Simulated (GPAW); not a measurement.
# 1T-MnS2 monolayer: work function by functional and basis

Aim: the work function of both faces of 1T-MnS2 monolayer, and its spread over functionals and bases.

Program: GPAW 26.7.0. Level of theory: GPAW, PAW setups; layer in a repeated cell with vacuum, relaxation of atoms and in-plane cell, in the first sound run; inputs show where later runs differ. Results are calculated unless marked as measured.

This is a report of a sequence of runs, with most program output left out.

**1. Starting point**

The cell holds 3 atoms: 2 S and 1 Mn. Its edges and angles: a = 3.326 Å, b = 3.326 Å, c = 20.608 Å, α = 90.0°, β = 90.0°, γ = 120.0°. Vacuum lies along c.

As a file:

```cif
data_structure
_symmetry_space_group_name_H-M 'P 1'
_symmetry_Int_Tables_number 1
_cell_length_a 3.3259
_cell_length_b 3.3259
_cell_length_c 20.6076
_cell_angle_alpha 90.000
_cell_angle_beta 90.000
_cell_angle_gamma 120.000
_cell_volume 197.41
loop_
_atom_site_label
_atom_site_type_symbol
_atom_site_fract_x
_atom_site_fract_y
_atom_site_fract_z
_atom_site_occupancy
S1 S 0.66667 0.33333 0.43673 1
Mn2 Mn 0.00000 0.00000 0.50000 1
S3 S 0.33333 0.66667 0.56327 1
```

**2. Relaxing the atoms**

The atoms are relaxed first, since the surface dipole, and with it the work function, follows the positions of the outer layers.

run.py reads:

```python
import json
import numpy as np
from ase import Atoms
from ase.filters import FrechetCellFilter
from ase.optimize import BFGS
from gpaw import GPAW, PW

slab = Atoms(
    ['S', 'Mn', 'S'],
    positions=[
        [1.66293, 0.96009, 9.00000],
        [0.00000, 0.00000, 10.30382],
        [-0.00000, 1.92018, 11.60764]],
    cell=[[3.32585, 0.0, 0.0], [-1.66293, 2.88027, 0.0], [0.0, 0.0, 20.6076]],
    pbc=[True, True, True],
    magmoms=[0.0, 4.0, 0.0])

slab.calc = GPAW(mode=PW(600), xc='PBE', kpts={'size': (12, 12, 1), 'gamma': True},
                 occupations={'name': 'fermi-dirac', 'width': 0.05}, nbands='160%',
                 convergence={'density': 1e-05}, maxiter=200,
                 symmetry={'tolerance': 1e-3}, txt='slab.txt')
result = {}
# The in-plane cell is free; stress needs a cell that repeats along all three vectors
path = []
opt = BFGS(FrechetCellFilter(slab, mask=[1, 1, 0, 0, 0, 1]), maxstep=0.2)
opt.attach(lambda: path.append((slab.get_potential_energy(), slab.positions.tolist(), slab.get_forces().tolist())))
result['relaxed'] = bool(opt.run(fmax=0.02, steps=45))
result['path'] = path
result['cell'] = slab.cell.tolist()
print('in-plane lattice', slab.cell.cellpar().round(4)[[0, 1, 5]])
energy = slab.get_potential_energy()
fermi = slab.calc.get_fermi_level()
v = slab.calc.get_electrostatic_potential().mean((0, 1)) - fermi
n = slab.calc.get_pseudo_density().mean((0, 1))
L = slab.cell[2, 2]
z = np.arange(len(v)) * L / len(v)
low, high = slab.positions[:, 2].min(), slab.positions[:, 2].max()
below, above = np.interp([low - 6.8, high + 6.8], z, v)
slopes = [np.interp(x, z, np.gradient(v, z)) for x in (low - 6.8, high + 6.8)]
eps = np.array([[slab.calc.get_eigenvalues(k, s) for k in range(len(slab.calc.get_ibz_k_points()))]
                for s in range(slab.calc.get_number_of_spins())]) - fermi
top, bottom = eps[eps < 0].max(), eps[eps > 0].min()
dipole = slab.get_dipole_moment()[2]
print(f'energy {energy:.4f} eV, Fermi level {fermi:.4f} eV, dipole {dipole:.5f} e A')
print(f'potential 6.8 A off the faces, from the Fermi level: lower {below:.4f} eV, upper {above:.4f} eV')
print(f'slope of the potential there: lower {slopes[0]:.5f}, upper {slopes[1]:.5f} eV/A')
print(f'nearest levels on the mesh: {top:.4f} and {bottom:.4f} eV')
print('magnetic moment', round(slab.get_magnetic_moment(), 3))
result.update(energy=energy, fermi=fermi, dipole=dipole, below=below, above=above, slopes=slopes, edges=[top, bottom],
              z=z.tolist(), v=v.tolist(), n=n.tolist(), positions=slab.positions.tolist(),
              forces=slab.get_forces(apply_constraint=False).tolist(), moments=slab.get_magnetic_moments().tolist())
json.dump(result, open('result.json', 'w'))
```

On the command line:

```
> OMP_NUM_THREADS=1 OPENBLAS_NUM_THREADS=1 python run.py
```

Wall time 1.7 min (1 thread of AMD EPYC 9R45 (Zen 5), shared host); peak memory 0.49 GiB.

Numbers from this step:

* dipole along the normal: 3.31e-4 e·Å
* levels nearest the Fermi level on the mesh: -8.59e-4, 0.002546 eV from the Fermi level
* site moments: -0.02033, 2.851, -0.02033 μB
* sum of the site moments: 2.811 μB

The electrostatic potential energy of an electron (without an applied field's), less the Fermi level, planar mean by z:

z (Å), electrostatic potential energy of an electron (without an applied field's), less the Fermi level, planar mean (eV) and a bar from the least value:
```
      0.0        5.7 ##############################
      0.5        5.7 ##############################
      1.0        5.7 ##############################
      1.5        5.7 ##############################
      2.0        5.7 ##############################
      2.5        5.7 ##############################
      3.0        5.7 ##############################
      3.5        5.7 ##############################
      4.0        5.7 ##############################
      4.5        5.7 ##############################
      5.0        5.7 ##############################
      5.5        5.7 ##############################
      6.0        5.7 ##############################
      6.5        5.7 ##############################
      7.0        5.6 ##############################
      7.5        5.3 #############################
      8.0        3.6 ###########################
      8.5       -3.9 #################
      9.0      -16.7 
      9.5       -7.0 #############
     10.0       -9.1 ##########
     10.5      -10.4 ########
     11.0       -6.1 ##############
     11.5      -15.6 #
     12.0       -7.1 #############
     12.5        2.7 ##########################
     13.0        5.1 #############################
     13.5        5.6 ##############################
     14.0        5.7 ##############################
     14.5        5.7 ##############################
     15.0        5.7 ##############################
     15.5        5.7 ##############################
     16.0        5.7 ##############################
     16.5        5.7 ##############################
     17.0        5.7 ##############################
     17.5        5.7 ##############################
     18.0        5.7 ##############################
     18.5        5.7 ##############################
     19.0        5.7 ##############################
     19.5        5.7 ##############################
     20.0        5.7 ##############################
     20.5        5.7 ##############################
```

The pseudo valence density, planar mean by z:

| z (Å) | pseudo valence density, planar mean (e/Å³) |
| --- | --- |
| 5 | 1.2e-5 |
| 6 | 2.3e-4 |
| 7 | 0.00514 |
| 8 | 0.116 |
| 9 | 0.380 |
| 10 | 1.19 |
| 11 | 0.504 |
| 12 | 0.369 |
| 13 | 0.0356 |
| 14 | 0.00153 |
| 15 | 7.4e-5 |

Site moment by atom:

| atom | site moment (μB) |
| --- | --- |
| S1 | -0.02 |
| Mn2 | 2.85 |
| S3 | -0.02 |

The relaxation lowered the energy of the cell by 0.0120 eV (energies extrapolated to zero smearing; the optimiser's log prints free energies). The largest force left on a free atom is 0.0014 eV/Å.

**3. Plane waves, PBE**

With the geometry fixed, the planar mean of the potential gives the vacuum level on each side.

This step: GPAW, PAW setups; slab in vacuum (GPAW 26.7.0).

run.py: that of step 2 with these lines changed.

```diff
@@ -3,4 +3,2 @@
 from ase import Atoms
-from ase.filters import FrechetCellFilter
-from ase.optimize import BFGS
 from gpaw import GPAW, PW
@@ -10,22 +8,15 @@
     positions=[
-        [1.66293, 0.96009, 9.00000],
-        [0.00000, 0.00000, 10.30382],
-        [-0.00000, 1.92018, 11.60764]],
-    cell=[[3.32585, 0.0, 0.0], [-1.66293, 2.88027, 0.0], [0.0, 0.0, 20.6076]],
-    pbc=[True, True, True],
+        [1.67188, 0.96526, 9.00000],
+        [-0.00000, -0.00000, 10.32404],
+        [0.00000, 1.93052, 11.64808]],
+    cell=[[3.34375, 0.0, 0.0], [-1.67188, 2.89577, 0.0], [0.0, 0.0, 20.6481]],
+    pbc=[True, True, False],
     magmoms=[0.0, 4.0, 0.0])
 
-slab.calc = GPAW(mode=PW(600), xc='PBE', kpts={'size': (12, 12, 1), 'gamma': True},
+slab.calc = GPAW(mode=PW(400), xc='PBE', kpts={'size': (12, 12, 1), 'gamma': True},
                  occupations={'name': 'fermi-dirac', 'width': 0.05}, nbands='160%',
                  convergence={'density': 1e-05}, maxiter=200,
+                 poissonsolver={'dipolelayer': 'xy'},
                  symmetry={'tolerance': 1e-3}, txt='slab.txt')
 result = {}
-# The in-plane cell is free; stress needs a cell that repeats along all three vectors
-path = []
-opt = BFGS(FrechetCellFilter(slab, mask=[1, 1, 0, 0, 0, 1]), maxstep=0.2)
-opt.attach(lambda: path.append((slab.get_potential_energy(), slab.positions.tolist(), slab.get_forces().tolist())))
-result['relaxed'] = bool(opt.run(fmax=0.02, steps=45))
-result['path'] = path
-result['cell'] = slab.cell.tolist()
-print('in-plane lattice', slab.cell.cellpar().round(4)[[0, 1, 5]])
 energy = slab.get_potential_energy()
```

Run time: 23 s. Hardware: 1 thread; peak memory 0.26 GiB.

This step gave:

```
dipole along the normal                    : -1.82e-4 e·Å
levels nearest the Fermi level on the mesh : -0.001293, 0.002318 eV from the Fermi level
upper work function                        : 5.736 eV
lower work function                        : 5.733 eV
site moments                               : -0.02040, 2.851, -0.02040 μB
sum of the site moments                    : 2.810 μB
```

The electrostatic potential energy of an electron (without an applied field's), less the Fermi level, planar mean by z:

| z (Å) | electrostatic potential energy of an electron (without an applied field's), less the Fermi level, planar mean (eV) |
| --- | --- |
| 0.0 | 5.73 |
| 0.5 | 5.73 |
| 1.0 | 5.73 |
| 1.5 | 5.73 |
| 2.0 | 5.73 |
| 2.5 | 5.73 |
| 3.0 | 5.73 |
| 3.5 | 5.73 |
| 4.0 | 5.73 |
| 4.5 | 5.73 |
| 5.0 | 5.73 |
| 5.5 | 5.73 |
| 6.0 | 5.73 |
| 6.5 | 5.71 |
| 7.0 | 5.64 |
| 7.5 | 5.31 |
| 8.0 | 3.68 |
| 8.5 | -3.38 |
| 9.0 | -16.6 |
| 9.5 | -7.26 |
| 10.0 | -8.79 |
| 10.5 | -10.6 |
| 11.0 | -6.09 |
| 11.5 | -15.2 |
| 12.0 | -7.75 |
| 12.5 | 2.50 |
| 13.0 | 5.06 |
| 13.5 | 5.59 |
| 14.0 | 5.70 |
| 14.5 | 5.73 |
| 15.0 | 5.73 |
| 15.5 | 5.74 |
| 16.0 | 5.74 |
| 16.5 | 5.74 |
| 17.0 | 5.74 |
| 17.5 | 5.74 |
| 18.0 | 5.74 |
| 18.5 | 5.74 |
| 19.0 | 5.74 |
| 19.5 | 5.74 |
| 20.0 | 5.74 |
| 20.5 | 5.74 |

The pseudo valence density, planar mean by z:

| z (Å) | pseudo valence density, planar mean (e/Å³) |
| --- | --- |
| 5.5 | 5.1e-5 |
| 6.0 | 2.2e-4 |
| 6.5 | 0.00104 |
| 7.0 | 0.00498 |
| 7.5 | 0.0235 |
| 8.0 | 0.110 |
| 8.5 | 0.323 |
| 9.0 | 0.374 |
| 9.5 | 0.487 |
| 10.0 | 1.15 |
| 10.5 | 1.56 |
| 11.0 | 0.519 |
| 11.5 | 0.417 |
| 12.0 | 0.368 |
| 12.5 | 0.163 |
| 13.0 | 0.0388 |
| 13.5 | 0.00787 |
| 14.0 | 0.00160 |
| 14.5 | 3.6e-4 |
| 15.0 | 7.9e-5 |

The potential is flat to 9.4e-6 eV/Å where it is read, so the vacuum is wide enough.

**4. Self-consistent run: xc = "LDA"**

The same geometry under LDA, to see how far the functional moves the levels against the vacuum.

run.py: that of step 3 with these lines changed.

```diff
@@ -15,3 +15,3 @@
 
-slab.calc = GPAW(mode=PW(400), xc='PBE', kpts={'size': (12, 12, 1), 'gamma': True},
+slab.calc = GPAW(mode=PW(400), xc='LDA', kpts={'size': (12, 12, 1), 'gamma': True},
                  occupations={'name': 'fermi-dirac', 'width': 0.05}, nbands='160%',
```

It took 22 s on 1 thread; peak memory 0.25 GiB.

This step gave:

| Property | Result |
| --- | --- |
| levels nearest the Fermi level on the mesh | -0.04054, 0.03251 eV from the Fermi level |
| upper work function | 6.040 eV |
| lower work function | 6.037 eV |
| site moments | -0.01442, 2.748, -0.01442 μB |
| sum of the site moments | 2.719 μB |

Electrostatic potential energy of an electron (without an applied field's), less the Fermi level, planar mean against z:

z (Å), electrostatic potential energy of an electron (without an applied field's), less the Fermi level, planar mean (eV) and a bar from the least value:
```
        0        6.0 ##############################
        1        6.0 ##############################
        2        6.0 ##############################
        3        6.0 ##############################
        4        6.0 ##############################
        5        6.0 ##############################
        6        6.0 ##############################
        7        5.9 ##############################
        8        4.0 ###########################
        9      -16.3 
       10       -8.3 ###########
       11       -5.7 ##############
       12       -7.5 ############
       13        5.4 #############################
       14        6.0 ##############################
       15        6.0 ##############################
       16        6.0 ##############################
       17        6.0 ##############################
       18        6.0 ##############################
       19        6.0 ##############################
       20        6.0 ##############################
```

Table of pseudo valence density, planar mean by z:

| z (Å) | pseudo valence density, planar mean (e/Å³) |
| --- | --- |
| 0.00 | 0 |
| 0.65 | 0 |
| 1.08 | 0 |
| 1.72 | 0 |
| 2.15 | 0 |
| 2.80 | 0 |
| 3.23 | 0 |
| 3.87 | 0 |
| 4.52 | 2.6e-6 |
| 4.95 | 8.9e-6 |
| 5.59 | 6.2e-5 |
| 6.02 | 2.3e-4 |
| 6.67 | 0.00170 |
| 7.10 | 0.00659 |
| 7.74 | 0.0500 |
| 8.39 | 0.274 |
| 8.82 | 0.374 |
| 9.46 | 0.479 |
| 9.89 | 0.829 |
| 10.54 | 1.49 |
| 10.97 | 0.526 |
| 11.61 | 0.375 |
| 12.04 | 0.365 |
| 12.69 | 0.0951 |
| 13.34 | 0.0130 |
| 13.77 | 0.00334 |
| 14.41 | 4.4e-4 |
| 14.84 | 1.2e-4 |
| 15.49 | 1.7e-5 |
| 15.92 | 4.8e-6 |
| 16.56 | 0 |
| 17.21 | 0 |
| 17.64 | 0 |
| 18.28 | 0 |
| 18.71 | 0 |
| 19.36 | 0 |
| 19.79 | 0 |
| 20.43 | 0 |

Site moment by atom:

| atom | site moment (μB) |
| --- | --- |
| S1 | -0.01 |
| Mn2 | 2.75 |
| S3 | -0.01 |

Force by atom:

| atom | x (eV/Å) | y (eV/Å) | z (eV/Å) | size |
| --- | --- | --- | --- | --- |
| S1 | 0.000 | 0.000 | 0.666 | 0.666 |
| Mn2 | 0.000 | 0.000 | 0.000 | 0.000 |
| S3 | 0.000 | 0.000 | -0.666 | 0.666 |

The upper face's work function is 6.040 eV, against 5.736 eV in the first plane-wave PBE run at this geometry.

**5. OptPBE vdW: xc = "optPBE-vdW"**

The same geometry under optPBE-vdW, to see how far the functional moves the levels against the vacuum (the van der Waals functionals take revPBE setups).

run.py: that of step 4 with these lines changed.

```diff
@@ -15,3 +15,3 @@
 
-slab.calc = GPAW(mode=PW(400), xc='LDA', kpts={'size': (12, 12, 1), 'gamma': True},
+slab.calc = GPAW(mode=PW(400), xc='optPBE-vdW', kpts={'size': (12, 12, 1), 'gamma': True},
                  occupations={'name': 'fermi-dirac', 'width': 0.05}, nbands='160%',
```

The job ended after 29 s (1 thread; peak memory 0.39 GiB).

Numbers from this step:

| Property | Result |
| --- | --- |
| levels nearest the Fermi level on the mesh | -0.002941, 0.01073 eV from the Fermi level |
| upper work function | 5.994 eV |
| lower work function | 5.991 eV |
| site moments | -0.01466, 2.832, -0.01466 μB |
| sum of the site moments | 2.803 μB |

Table of electrostatic potential energy of an electron (without an applied field's), less the Fermi level, planar mean by z:

| z (Å) | electrostatic potential energy of an electron (without an applied field's), less the Fermi level, planar mean (eV) |
| --- | --- |
| 0.0 | 5.99 |
| 0.5 | 5.99 |
| 1.0 | 5.99 |
| 1.5 | 5.99 |
| 2.0 | 5.99 |
| 2.5 | 5.99 |
| 3.0 | 5.99 |
| 3.5 | 5.99 |
| 4.0 | 5.99 |
| 4.5 | 5.99 |
| 5.0 | 5.99 |
| 5.5 | 5.99 |
| 6.0 | 5.98 |
| 6.5 | 5.96 |
| 7.0 | 5.88 |
| 7.5 | 5.52 |
| 8.0 | 3.84 |
| 8.5 | -3.27 |
| 9.0 | -16.5 |
| 9.5 | -7.19 |
| 10.0 | -8.72 |
| 10.5 | -10.5 |
| 11.0 | -6.03 |
| 11.5 | -15.1 |
| 12.0 | -7.66 |
| 12.5 | 2.64 |
| 13.0 | 5.26 |
| 13.5 | 5.82 |
| 14.0 | 5.95 |
| 14.5 | 5.98 |
| 15.0 | 5.99 |
| 15.5 | 5.99 |
| 16.0 | 5.99 |
| 16.5 | 5.99 |
| 17.0 | 5.99 |
| 17.5 | 5.99 |
| 18.0 | 5.99 |
| 18.5 | 5.99 |
| 19.0 | 5.99 |
| 19.5 | 5.99 |
| 20.0 | 5.99 |
| 20.5 | 5.99 |

The upper face's work function is 5.994 eV, against 5.736 eV in the first plane-wave PBE run at this geometry.

**6. Self-consistent run: xc = "revPBE"**

The same geometry under revPBE, to see how far the functional moves the levels against the vacuum.

run.py: that of step 5 with these lines changed.

```diff
@@ -15,3 +15,3 @@
 
-slab.calc = GPAW(mode=PW(400), xc='optPBE-vdW', kpts={'size': (12, 12, 1), 'gamma': True},
+slab.calc = GPAW(mode=PW(400), xc='revPBE', kpts={'size': (12, 12, 1), 'gamma': True},
                  occupations={'name': 'fermi-dirac', 'width': 0.05}, nbands='160%',
```

Elapsed: 23 s, on 1 thread; peak memory 0.26 GiB.

Numbers from this step:

```yaml
levels_nearest_the_fermi_level_on_the_mesh: -0.01983, 0.02822 eV from the Fermi level
upper_work_function: 5.626 eV
lower_work_function: 5.623 eV
site_moments: -0.02629, 2.883, -0.02629 μB
sum_of_the_site_moments: 2.830 μB
```

The upper face's work function is 5.626 eV, against 5.736 eV in the first plane-wave PBE run at this geometry.

**7. Self-consistent run: xc = "vdW-DF2"**

The same geometry under vdW-DF2, to see how far the functional moves the levels against the vacuum (the van der Waals functionals take revPBE setups).

run.py: that of step 6 with these lines changed.

```diff
@@ -15,3 +15,3 @@
 
-slab.calc = GPAW(mode=PW(400), xc='revPBE', kpts={'size': (12, 12, 1), 'gamma': True},
+slab.calc = GPAW(mode=PW(400), xc='vdW-DF2', kpts={'size': (12, 12, 1), 'gamma': True},
                  occupations={'name': 'fermi-dirac', 'width': 0.05}, nbands='160%',
```

The job ended after 28 s (1 thread; peak memory 0.39 GiB).

Numbers from this step:

```yaml
levels_nearest_the_fermi_level_on_the_mesh: -0.005729, 0.01360 eV from the Fermi level
upper_work_function: 6.182 eV
lower_work_function: 6.179 eV
site_moments: 0.006326, 2.764, 0.006326 μB
sum_of_the_site_moments: 2.776 μB
```

Electrostatic potential energy of an electron (without an applied field's), less the Fermi level, planar mean against z:

| z (Å) | electrostatic potential energy of an electron (without an applied field's), less the Fermi level, planar mean (eV) |
| --- | --- |
| 0 | 6.18 |
| 1 | 6.18 |
| 2 | 6.18 |
| 3 | 6.18 |
| 4 | 6.18 |
| 5 | 6.18 |
| 6 | 6.17 |
| 7 | 6.07 |
| 8 | 3.97 |
| 9 | -16.4 |
| 10 | -8.79 |
| 11 | -6.03 |
| 12 | -7.58 |
| 13 | 5.42 |
| 14 | 6.14 |
| 15 | 6.18 |
| 16 | 6.18 |
| 17 | 6.18 |
| 18 | 6.18 |
| 19 | 6.18 |
| 20 | 6.18 |

The upper face's work function is 6.182 eV, against 5.736 eV in the first plane-wave PBE run at this geometry.

**8. Self-consistent run: xc = "RPBE"**

The same geometry under RPBE, to see how far the functional moves the levels against the vacuum.

run.py: that of step 7 with these lines changed.

```diff
@@ -15,3 +15,3 @@
 
-slab.calc = GPAW(mode=PW(400), xc='vdW-DF2', kpts={'size': (12, 12, 1), 'gamma': True},
+slab.calc = GPAW(mode=PW(400), xc='RPBE', kpts={'size': (12, 12, 1), 'gamma': True},
                  occupations={'name': 'fermi-dirac', 'width': 0.05}, nbands='160%',
```

Elapsed: 23 s, on 1 thread; peak memory 0.26 GiB.

Numbers from this step:

* levels nearest the Fermi level on the mesh: -0.02767, 0.03685 eV from the Fermi level
* upper work function: 5.625 eV
* lower work function: 5.621 eV
* site moments: -0.02835, 2.894, -0.02835 μB
* sum of the site moments: 2.837 μB

The upper face's work function is 5.625 eV, against 5.736 eV in the first plane-wave PBE run at this geometry.

[end of part 1 of 2]

[Logs are printed without paths, hosts, clocks, repeated set-up lines and the standing remarks that a program may print on its own settings, such as how far it seeks lower states.]

[Hosts, paths, dates, database ids (printed as entryN), source tags and the programs' standing remarks are cut or masked in the printed files.]
